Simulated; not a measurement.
Computed results, one entry a study.

## The perfect Ni wire along [110], 7 atoms a period

The cell holds 7 atoms: 7 Ni. Its edges and angles: a = 10.320 Å, b = 11.778 Å, c = 2.390 Å, α = 90.0°, β = 90.0°, γ = 90.0°. Vacuum lies along a and b. The structure's axis is c.

```yaml
method: DFT PBE, plane waves, PAW; relaxation of a wire's period; PAW set soft_1 (and 1 further level or step)
program: unnamed code
settings_of_one_run: cutoff 420 eV, 1×1×33 k-mesh, Fermi-Dirac occupations, smearing width 0.05 eV, collinear spin, PAW set soft 1, starting moments 0.8 0.8 0.8 0.8 0.8 0.8 0.8 μB
cost: 2 runs, 2.2 min in all on 4 threads of Arm Neoverse V2, shared host (the runs of this entry)
notes: The run is spin-polarised, with a total moment of 5.36 μB a cell (absolute 5.95). Values taken over the cell’s volume include its vacuum. No search over magnetic orders was made; another may lie lower.
cell_length_pbe: 2.390 Å
absolute_moment_pbe: 5.97 μB
ballistic_conductance_by_band_crossings_a_lower_bound_pbe: 8.5 G₀
```

Under PBE the cell's length is 2.39 Å, the absolute moment is 5.97 μB a cell, and the bands cross the Fermi level 17 times between Γ and Z, which gives a perfect wire at least 8.5 G₀ (opposite crossings within one step of the path cancel in such a count). In the perfect wire the moments were started parallel, and no opposed start was run.

[Logs are printed without paths, hosts, clocks, repeated set-up lines and the standing remarks that a program may print on its own settings, such as how far it seeks lower states.]

[Hosts, paths, dates, database ids (printed as entryN), source tags and the programs' standing remarks are cut or masked in the printed files.]
